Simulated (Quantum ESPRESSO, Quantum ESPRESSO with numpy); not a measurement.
Entries from a set of simulations; values are calculated unless marked as measured.

```cif
data_na3sei
_symmetry_space_group_name_H-M 'Pm-3m'
_symmetry_Int_Tables_number 221
_cell_length_a 5.3351
_cell_length_b 5.3351
_cell_length_c 5.3351
_cell_angle_alpha 90.000
_cell_angle_beta 90.000
_cell_angle_gamma 90.000
_cell_volume 151.85
loop_
_atom_site_label
_atom_site_type_symbol
_atom_site_symmetry_multiplicity
_atom_site_Wyckoff_symbol
_atom_site_fract_x
_atom_site_fract_y
_atom_site_fract_z
_atom_site_occupancy
I1 I 1 a 0.00000 0.00000 0.00000 1
Se1 Se 1 b 0.50000 0.50000 0.50000 1
Na1 Na 3 c 0.50000 0.50000 0.00000 1
_calc_subject 'Band extrema and thermoelectric coefficients of Na3SeI (invented, antiperovskite type)'
_calc_method 'DFT LDA, scalar-relativistic, plane waves, GBRV ultrasoft pseudopotentials'
_calc_program 'Quantum ESPRESSO 7.5 and Quantum ESPRESSO with numpy post-processing'
_calc_settings_of_one_run 'cutoff 45 Ry, 4×4×4 k-mesh, fixed occupations, SCF threshold 1.00e-11 Ry'
_calc_cost '8 runs, 5.9 min in all on 4 MPI ranks of Arm Neoverse V2, shared host (the runs of this entry)'
_calc_notes 'The structure was built from a prototype and need not be the compound’s stable phase. The valence top is 3-fold degenerate, so holes have several branches whose masses depend on direction. Spin–orbit coupling, left out here, would split a branch off, which lowers the hole density of states and the p-type Seebeck coefficient. Semilocal functionals usually give gaps that are too small, and light masses that are too light along with them. Spin–orbit coupling is left out, which can shift and split bands of the heavier elements. The structure was built on a prototype and is not known to exist; its stability against other structures was not tested. A zone-centre mode is imaginary: this structure is unstable and would distort.'
_calc_gap '2.213 eV, direct'
_calc_valence_band_maximum 'Γ'
_calc_conduction_band_minimum 'Γ'
_calc_electron_masses_m '0.237, 0.237, 0.237'
_calc_hole_masses_along_100_from_the_top_branch_down_m '1.92, 1.92, 0.332'
_calc_hole_masses_along_111_from_the_top_branch_down_m '3.24, 3.24, 0.291'
_calc_seebeck_coefficient_at_300_k_n_type_1e19_cm_minus3_x_y_z '-134, -134, -134 µV/K'
_calc_seebeck_coefficient_at_300_k_p_type_1e19_cm_minus3_x_y_z '513, 513, 513 µV/K'
```

[Launcher and loader lines and one remark on files are left out of these logs.]

[Logs are printed without paths, hosts, clocks, repeated set-up lines and the standing remarks that a program may print on its own settings, such as how far it seeks lower states.]

[Hosts, paths, dates, database ids (printed as entryN), source tags and the programs' standing remarks are cut or masked in the printed files.]
